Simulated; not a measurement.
# I(V) of Tc(0001) / 4.5 Å / 1 layer Pd(111) / 4.5 Å / Tc(0001)

How does Tc(0001) / 4.5 Å / 1 layer Pd(111) / 4.5 Å / Tc(0001) conduct as the bias rises, and where does the voltage fall?

Method: plane-wave DFT, PBE, PAW files; density and current solved under bias between two reservoirs (Landauer), atoms on ideal sites; PAW set dft+soft_1.

## 1. The structure

The cell holds 25 atoms: 24 Tc and 1 Pd. Cell: a = 2.740 Å, b = 2.740 Å, c = 71.378 Å, α = 90.0°, β = 90.0°, γ = 120.0°. It derives from Tc and Pd. Regions: left lead, 12 atoms (12 Tc); right lead, 12 atoms (12 Tc); film, 1 atom (1 Pd). Vacuum lies along c.

## 2. With a voltage probe of 50 meV

The density is solved on a 8×8 mesh with one point along the slab's normal, since vacuum closes the cell; the transmission takes a finer 16×16 mesh, because tunnelling weighs small parts of the zone. The current is taken at 300 K, and the energy step of 0.036 eV resolves that Fermi function; the density is filled with the wider smearing of 0.1 eV, which the coarser mesh needs. The outer part of each lead acts as a reservoir. The middle film gets a voltage probe: a level width of 0.05 eV and a Fermi level of its own, at which no net current enters it.

Input file input.yaml:

```yaml
crystal:
  lattice:
    - [2.74, 0.0, 0.0]
    - [-1.37, 2.3729096064, 0.0]
    - [0.0, 0.0, 71.378]
  atoms:
    - { symbol: Tc, position: [0.3333333333, 0.6666666667, 0.0980694332] }
    - { symbol: Tc, position: [0.6666666667, 0.3333333333, 0.1288772451] }
    - { symbol: Tc, position: [0.3333333333, 0.6666666667, 0.159685057] }
    - { symbol: Tc, position: [0.6666666667, 0.3333333333, 0.190492869] }
    - { symbol: Tc, position: [0.3333333333, 0.6666666667, 0.2213006809] }
    - { symbol: Tc, position: [0.6666666667, 0.3333333333, 0.2521084928] }
    - { symbol: Tc, position: [0.3333333333, 0.6666666667, 0.2829163047] }
    - { symbol: Tc, position: [0.6666666667, 0.3333333333, 0.3137241167] }
    - { symbol: Tc, position: [0.3333333333, 0.6666666667, 0.3445319286] }
    - { symbol: Tc, position: [0.6666666667, 0.3333333333, 0.3753397405] }
    - { symbol: Tc, position: [0.3333333333, 0.6666666667, 0.4061475525] }
    - { symbol: Tc, position: [0.6666666667, 0.3333333333, 0.4369553644] }
    - { symbol: Pd, position: [0.0, 0.0, 0.5] }
    - { symbol: Tc, position: [0.6666666667, 0.3333333333, 0.5630446356] }
    - { symbol: Tc, position: [0.3333333333, 0.6666666667, 0.5938524475] }
    - { symbol: Tc, position: [0.6666666667, 0.3333333333, 0.6246602595] }
    - { symbol: Tc, position: [0.3333333333, 0.6666666667, 0.6554680714] }
    - { symbol: Tc, position: [0.6666666667, 0.3333333333, 0.6862758833] }
    - { symbol: Tc, position: [0.3333333333, 0.6666666667, 0.7170836953] }
    - { symbol: Tc, position: [0.6666666667, 0.3333333333, 0.7478915072] }
    - { symbol: Tc, position: [0.3333333333, 0.6666666667, 0.7786993191] }
    - { symbol: Tc, position: [0.6666666667, 0.3333333333, 0.809507131] }
    - { symbol: Tc, position: [0.3333333333, 0.6666666667, 0.840314943] }
    - { symbol: Tc, position: [0.6666666667, 0.3333333333, 0.8711227549] }
    - { symbol: Tc, position: [0.3333333333, 0.6666666667, 0.9019305668] }
kpoints:
  mp_grid: { grid: [8, 8, 1] }
hamiltonian:
  xc: pbe
  pseudopotentials: { kind: paw, paw: { Pd: "soft_1/Pd.paw" } }
scf:
  occupations: { method: fermi_dirac, width: 0.1 }
  max_iter: 80
output:
  current_voltage:
    leads: [[5, 7], [18, 20]]
    bias: [0.5]
    kmesh: [16, 16]
    de: 0.036
    electrode_ends: [11, 13]
    voltage_probe: { sites: [12, 12], broadening: 0.05 }
  write_potential: true
  write_density: true
  volumetric_format: npy
```

The run is started by

```console
$ dft run input.yaml --threads 4 --pin off --max-ram 15360MiB --backend cpu --events-out ev --progress --plain --runs-dir out
```

Numbers of over 12 decimals in the logs are rounded to 6 here.

The program printed:

```text
Engine: dft, aarch64-unknown-linux-gnu
Pseudopotentials: kind: paw
Pseudopotential: Tc, paw, valence charge 15, recommended cutoff 500 eV (normal), Tc.paw
Pseudopotential: Pd, paw, valence charge 18, recommended cutoff 420 eV (normal), soft_1/Pd.paw
Functional definition: PBE
  parameter kappa = 0.804
  parameter beta = 0.066725
  exchange = pbe_x(kappa = kappa, mu = beta*pi^2/3)
  correlation = pbe_c(beta = beta)
Crystal: 25 atoms, lattice volume = 464.084 Å³
Basis set: ecut = 500 eV, 11421 PW (Γ)
Bands: 227, of which v1, the nominal top of the filled ones, is band 189 counted from 1 (188 counted from 0)
Symmetry: 12 space group operations
Space group: P-6m2 (ITA 187), of the structure as read, at distance tolerance 7.7e-5 Å
k-points: 10 of 64 (time reversal used)
Non-local potential: Tc, projectors of the file, l = 0: 3, l = 1: 3, l = 2: 2, l = 3: 2
Non-local potential: Pd, projectors of the file, l = 0: 2, l = 1: 2, l = 2: 2, l = 3: 1
PAW form: soft (Blöchl's): semilocal exchange-correlation on the pseudo side does not see the compensation charge
PAW one-centre angular grid: Tc, 590 points (default); XC on 64 Gauss nodes
PAW one-centre angular grid: Pd, 590 points (default); XC on 64 Gauss nodes
Initial wavefunctions: pseudopotential atomic-orbital guess
Functional: x = pbe(κ = 0.804, μ = 0.219515), c = pbe(β = 0.066725)
SCF iter   1: F=—  HF=-136572.960694 eV  |F-HF|=—  |Δ(HF+E_count)|=         —  Δρ=2.12e-1  dr2=1.00e4  ethr=3.10e-3  ⟨swp⟩=6.6  Hψ=9404  notcnv=0  defer=1
preconditioner: auto → LDOS  [metal: Δε(μ)=0.007 eV  Ē_g=4.921 eV  σ=0.100 eV  W_gap=0.02  n_scr=58 (ndim 8)  ℏωp=23.0 eV  f_vac=0.186  D(μ)=23.18/eV (n_scr^D=266)  β→1.0]
SCF iter   2: F=—  HF=-156609.948901 eV  |F-HF|=—  |Δ(HF+E_count)|=    2.00e4  Δρ=2.37e0  dr2=3.56e6  ethr=3.10e-3  ⟨swp⟩=46.0  Hψ=157120  notcnv=11  defer=139  recentre
SCF iter   3: F=—  HF=-136527.014658 eV  |F-HF|=—  |Δ(HF+E_count)|=    2.01e4  Δρ=5.50e-2  dr2=2.84e2  ethr=3.10e-3  ⟨swp⟩=29.9  Hψ=57083  notcnv=0  defer=72
SCF iter   4: F=—  HF=-136522.953819 eV  |F-HF|=—  |Δ(HF+E_count)|=    4.06e0  Δρ=3.73e-2  dr2=4.09e1  ethr=3.10e-3  ⟨swp⟩=12.2  Hψ=15329  notcnv=0  defer=55
SCF iter   5: F=—  HF=-136521.794947 eV  |F-HF|=—  |Δ(HF+E_count)|=    1.16e0  Δρ=2.31e-2  dr2=3.97e0  ethr=3.10e-3  ⟨swp⟩=7.7  Hψ=6232  notcnv=0  defer=34
SCF iter   6: F=—  HF=-136521.560769 eV  |F-HF|=—  |Δ(HF+E_count)|=   2.34e-1  Δρ=1.93e-2  dr2=2.41e1  ethr=1.05e-3  ⟨swp⟩=4.4  Hψ=4840  notcnv=0  defer=34  recentre
SCF iter   7: F=—  HF=-136521.463744 eV  |F-HF|=—  |Δ(HF+E_count)|=   9.70e-2  Δρ=4.74e-3  dr2=4.32e-1  ethr=1.05e-3  ⟨swp⟩=3.8  Hψ=3495  notcnv=0  defer=24
SCF iter   8: F=—  HF=-136521.457522 eV  |F-HF|=—  |Δ(HF+E_count)|=   6.22e-3  Δρ=2.96e-3  dr2=6.73e-1  ethr=1.14e-4  ⟨swp⟩=3.0  Hψ=3125  notcnv=0  defer=18
SCF iter   9: F=—  HF=-136521.454583 eV  |F-HF|=—  |Δ(HF+E_count)|=   2.94e-3  Δρ=4.87e-4  dr2=5.43e-2  ethr=1.14e-4  ⟨swp⟩=1.5  Hψ=2311  notcnv=0  defer=14
SCF iter  10: F=—  HF=-136521.454487 eV  |F-HF|=—  |Δ(HF+E_count)|=   9.60e-5  Δρ=2.51e-4  dr2=4.73e-4  ethr=1.44e-5  ⟨swp⟩=1.9  Hψ=2417  notcnv=0  defer=14
SCF iter  11: F=—  HF=-136521.454440 eV  |F-HF|=—  |Δ(HF+E_count)|=   4.69e-5  Δρ=3.54e-5  dr2=1.39e-5  ethr=1.25e-7  ⟨swp⟩=4.0  Hψ=5106  notcnv=0  defer=14
SCF iter  12: F=—  HF=-136521.456185 eV  |F-HF|=—  |Δ(HF+E_count)|=   1.74e-3  Δρ=1.51e-5  dr2=1.93e-5  ethr=3.67e-9  ⟨swp⟩=4.3  Hψ=5327  notcnv=0  defer=14
SCF iter  13: F=—  HF=-136521.456185 eV  |F-HF|=—  |Δ(HF+E_count)|=   7.36e-9  Δρ=2.98e-6  dr2=6.44e-7  ethr=3.67e-9  ⟨swp⟩=1.4  Hψ=2397  notcnv=0  defer=14
SCF iter  14: F=-136521.456185 eV  HF=-136521.456185 eV  |F-HF|=2.10e-8  |Δ(HF+E_count)|=   8.29e-9  Δρ=8.51e-7  dr2=2.29e-8  ethr=2.65e-11  ⟨swp⟩=27.0  Hψ=14636  notcnv=0
SCF 1 converged in 14 iterations: F = -136521.456185 eV  dr2 = 2.29e-8
  greatest PAW one-centre occupation: 0.999 electrons in one spin orbital (limit 2), on the Pd atom at site 12 (counted from 0), in its partial waves of l = 0
bias +0 V, iteration  1: dr2 2.48e-1 eV, mean Fermi level 16.1457 eV
bias +0 V, iteration  2: dr2 3.04e-3 eV, mean Fermi level 16.1472 eV
bias +0 V, iteration  3: dr2 6.59e-5 eV, mean Fermi level 16.1475 eV
bias +0 V, iteration  4: dr2 1.14e-5 eV, mean Fermi level 16.1475 eV
bias +0 V, iteration  5: dr2 2.08e-6 eV, mean Fermi level 16.1476 eV
bias +0 V, iteration  6: dr2 5.98e-8 eV, mean Fermi level 16.1476 eV
transmission: 147 of 1470 steps passed
transmission: 294 of 1470 steps passed
[...]
transmission: 1470 of 1470 steps passed
bias +0.5 V, iteration  1: dr2 9.67e2 eV, mean Fermi level 16.1540 eV
bias +0.5 V, iteration  2: dr2 9.38e0 eV, mean Fermi level 16.1439 eV
bias +0.5 V, iteration  3: dr2 3.32e-1 eV, mean Fermi level 16.1470 eV
bias +0.5 V, iteration  4: dr2 4.61e-3 eV, mean Fermi level 16.1484 eV
bias +0.5 V, iteration  5: dr2 2.54e-4 eV, mean Fermi level 16.1486 eV
bias +0.5 V, iteration  6: dr2 2.86e-5 eV, mean Fermi level 16.1486 eV
bias +0.5 V, iteration  7: dr2 2.81e-6 eV, mean Fermi level 16.1486 eV
bias +0.5 V, iteration  8: dr2 4.43e-7 eV, mean Fermi level 16.1486 eV
bias +0.5 V, iteration  9: dr2 4.17e-9 eV, mean Fermi level 16.1486 eV
transmission: 147 of 1470 steps passed
transmission: 294 of 1470 steps passed
[...]
transmission: 1470 of 1470 steps passed
bias +0.5 V, iteration  1: dr2 9.09e0 eV, mean Fermi level 16.1620 eV
bias +0.5 V, iteration  2: dr2 5.17e-2 eV, mean Fermi level 16.1578 eV
bias +0.5 V, iteration  3: dr2 1.91e-2 eV, mean Fermi level 16.1585 eV
bias +0.5 V, iteration  4: dr2 1.41e-3 eV, mean Fermi level 16.1584 eV
bias +0.5 V, iteration  5: dr2 4.63e-5 eV, mean Fermi level 16.1586 eV
bias +0.5 V, iteration  6: dr2 3.38e-6 eV, mean Fermi level 16.1585 eV
bias +0.5 V, iteration  7: dr2 4.48e-6 eV, mean Fermi level 16.1584 eV
bias +0.5 V, iteration  8: dr2 1.26e-7 eV, mean Fermi level 16.1585 eV
bias +0.5 V, iteration  9: dr2 2.83e-8 eV, mean Fermi level 16.1585 eV
transmission: 147 of 1470 steps passed
transmission: 294 of 1470 steps passed
[...]
transmission: 1470 of 1470 steps passed
bias +0.5 V, iteration  1: dr2 1.37e0 eV, mean Fermi level 16.1533 eV
bias +0.5 V, iteration  2: dr2 1.77e-1 eV, mean Fermi level 16.1546 eV
bias +0.5 V, iteration  3: dr2 4.33e-3 eV, mean Fermi level 16.1531 eV
bias +0.5 V, iteration  4: dr2 4.69e-4 eV, mean Fermi level 16.1529 eV
bias +0.5 V, iteration  5: dr2 5.20e-6 eV, mean Fermi level 16.1528 eV
bias +0.5 V, iteration  6: dr2 1.51e-6 eV, mean Fermi level 16.1528 eV
bias +0.5 V, iteration  7: dr2 9.34e-8 eV, mean Fermi level 16.1528 eV
transmission: 147 of 1470 steps passed
transmission: 294 of 1470 steps passed
[...]
transmission: 1470 of 1470 steps passed
WARN: The output density's exchange-correlation potential varies sharply where the density is thin. Do not read a vacuum level from v_tot or v_xc, or from such a field of the output density. On a cell that repeats whose density bears no net charge and no dipole along the vacuum's axis use v_es (v_loc + v_h of the components); under efield.dipole_correction with no amplitude use v_es + v_field, which holds any externa [...]
SCF converged after 14 iterations
Free energy (F): -136521.456185 eV
Harris-Foulkes:  -136521.456185 eV  (|F-HF|=2.10e-8)
Internal energy: -136520.607799 eV  (E = F + TS)
E sigma→0 (E₀):  -136521.031992 eV
Entropy (-TS):   -0.848385 eV (-33.935 meV/atom)
Fermi energy:    16.140852 eV
--- Per-component energies (eV) ---
  E_band       = -3592.360318
  E_kinetic    = 15410.967024
  E_local      = -524397.781694  (includes V_loc(G=0)·N_el)
  E_nonlocal   = 7237.072833
  E_hartree    = 254359.438725
  E_xc         = -5880.290687
  E_vxc        = -7245.668028  (∫ρ·V_xc dr)
  E_paw        = -82490.040663  (= ΣΔE_a)
  E_vpaw       = -3315.769008  (= ΣTr[D̂ρ^β])
  E_aug_tail   = -0.000553  (compensation charges beyond the density's cutoff)
  E_ewald      = 199240.027215
  E_smearing   = -0.848385  (= −TS)
  E_closure    = 0.000000  (closes the sum)
  Σ components = -136521.456185   (vs F -136521.456185, Δ=0.00e0)
--- Band table (eV; the first three rows and the last of 10) ---
  k-point 0: bands = [... 185 lower, 15.1396, 15.1396, 15.1396, 15.2460, 15.2460, 15.2460, 15.2460, 15.4783, ... 34 higher]
  k-point 1: bands = [... 185 lower, 15.2885, 15.3220, 15.3280, 15.3287, 15.4241, 15.4241, 15.4631, 15.4896, ... 34 higher]
  k-point 2: bands = [... 185 lower, 15.6042, 15.6113, 15.6996, 15.6997, 15.9063, 15.9381, 15.9381, 16.1755, ... 34 higher]
  k-point 9: bands = [... 185 lower, 16.0003, 16.0003, 16.1004, 16.1004, 16.2758, 16.2759, 16.5999, 16.6001, ... 34 higher]
--- Current–voltage curve ---
  leads      : [5, 7] from 7.00 to 31.19 and [18, 20] from 40.19 to 64.38 Å, reservoirs outside 22.39 and 48.98
  electrodes : end at 31.19 and 40.19 Å
  density    : 375 bands, filled at a thermal energy of 1.000e-1 eV; current at 300 K
  bias (V)   current (A)   every other point   every other energy   edges, levels   drop (V)   electrons moved   misfit (meV)   iterations
        +0      0.0000e0            0.0000e0             0.0000e0        0.0000e0     +0.000            0.00e0           53.5   6
      +0.5     2.2549e-6           1.7497e-6            2.2626e-6       4.7473e-8     +0.470           2.93e-3           62.6   25
  At 0 V the conductance is 4.8142e-6 S, 7.4044e13 S/m².
```

The job ended after 29 min (4 threads of Arm Neoverse V1, shared host; peak memory 5.4 GiB).

In the SCF lines HF is the Harris–Foulkes energy and dr2 the Hartree energy of the density residual, in eV; the loop may stop once dr2 is under the threshold and the program's other checks hold. Hψ counts applications of the Hamiltonian.

Numbers from this step:

- free energy: -136521.4562 eV
- energy at zero smearing: -136521.0320 eV
- Fermi energy: 16.14 eV
- conductance at 0 V: 7.40e13 S/m²
- conductance at 0 V per cell: 0.06213 G₀
- current at 0.5 V: 2.25e-6 A
- voltage drop at 0.5 V: 0.4696 V
- cell area: 6.502 Å²
- I/V at the lowest positive bias, per cell: 0.05820 G₀

Cell area 6.502 Å². The current through one cell, I by bias:

| bias (V) | current through one cell, I (μA) |
| --- | --- |
| 0.000 | 0 |
| 0.500 | 2.25 |

Curves for up to five of the biases; the window between the two Fermi levels is ±V/2. Transmission per spin, zone mean against energy, zero at the mean Fermi level; read off at these points:

| energy (eV) | 0 V | 0.5 V |
| --- | --- | --- |
| -0.540 | - | 0.0288 |
| -0.504 | - | 0.0252 |
| -0.468 | - | 0.0330 |
| -0.432 | - | 0.0394 |
| -0.396 | - | 0.0406 |
| -0.360 | - | 0.0672 |
| -0.324 | - | 0.0489 |
| -0.288 | 0.0562 | 0.0405 |
| -0.252 | 0.0424 | 0.0313 |
| -0.216 | 0.0396 | 0.0339 |
| -0.180 | 0.0591 | 0.0398 |
| -0.144 | 0.0816 | 0.0485 |
| -0.108 | 0.0750 | 0.0406 |
| -0.072 | 0.0464 | 0.0311 |
| -0.036 | 0.0416 | 0.0205 |
| 0.000 | 0.0688 | 0.0197 |
| 0.036 | 0.0519 | 0.0277 |
| 0.072 | 0.0697 | 0.0556 |
| 0.108 | 0.0768 | 0.0578 |
| 0.144 | 0.0807 | 0.0464 |
| 0.180 | 0.0878 | 0.0408 |
| 0.216 | 0.0894 | 0.0377 |
| 0.252 | 0.0741 | 0.0413 |
| 0.288 | 0.0819 | 0.0428 |
| 0.324 | - | 0.0469 |
| 0.360 | - | 0.0319 |
| 0.396 | - | 0.0277 |
| 0.432 | - | 0.0245 |
| 0.468 | - | 0.0263 |
| 0.504 | - | 0.0339 |
| 0.540 | - | 0.0378 |

The open channels of the leads at 0 V, zone mean by energy, zero at the Fermi level:

| energy (eV) | channels left | channels right |
| --- | --- | --- |
| -0.288 | 1.52 | 1.52 |
| -0.252 | 1.56 | 1.56 |
| -0.216 | 1.61 | 1.61 |
| -0.180 | 1.52 | 1.52 |
| -0.144 | 1.56 | 1.56 |
| -0.108 | 1.52 | 1.52 |
| -0.072 | 1.38 | 1.38 |
| -0.036 | 1.38 | 1.38 |
| 0.000 | 1.55 | 1.55 |
| 0.036 | 1.59 | 1.59 |
| 0.072 | 1.45 | 1.45 |
| 0.108 | 1.55 | 1.55 |
| 0.144 | 1.52 | 1.52 |
| 0.180 | 1.41 | 1.41 |
| 0.216 | 1.41 | 1.41 |
| 0.252 | 1.41 | 1.41 |
| 0.288 | 1.45 | 1.45 |

The Hartree potential energy less that at 0 V, planar mean, 0.5 V by z:

z (Å), Hartree potential energy less that at 0 V, planar mean, 0.5 V (eV) and a bar from the least value:
```
        2      0.104 #####################
        4      0.200 ###########################
        6      0.257 ##############################
        8      0.255 ##############################
       10      0.255 ##############################
       12      0.255 ##############################
       14      0.253 ##############################
       16      0.253 ##############################
       18      0.249 #############################
       20      0.245 #############################
       22      0.244 #############################
       24      0.234 #############################
       26      0.234 #############################
       28      0.223 ############################
       30      0.219 ############################
       32      0.198 ##########################
       34     -0.028 #############
       36     -0.066 ###########
       38     -0.105 ########
       40     -0.202 ###
       42     -0.213 ##
       44     -0.222 #
       46     -0.226 #
       48     -0.230 #
       50     -0.234 #
       52     -0.235 #
       54     -0.239 
       56     -0.243 
       58     -0.244 
       60     -0.245 
       62     -0.245 
       64     -0.245 
       66     -0.239 
       68     -0.159 #####
       70     -0.062 ###########
```

The biased cycles converged, and the potential of a lead differs from one period to the next by at most 63 meV, more than the few hundredths of an eV wanted.

By hand: at 0.5 V the transmission averages 0.0385 per spin between −V/2 and V/2, so I ≈ G0 T V = 7.748×10⁻⁵ S × 0.0385 × 0.5 V = 1.5e-6 A, against 2.3e-6 A from the program's sum. The listed transmission is the coherent part alone; the rest of the current passes by way of the voltage probe.

[end of part 1 of 2]

[Logs are printed without paths, hosts, clocks, repeated set-up lines and the standing remarks that a program may print on its own settings, such as how far it seeks lower states.]

[Hosts, paths, dates, database ids (printed as entryN), source tags and the programs' standing remarks are cut or masked in the printed files.]
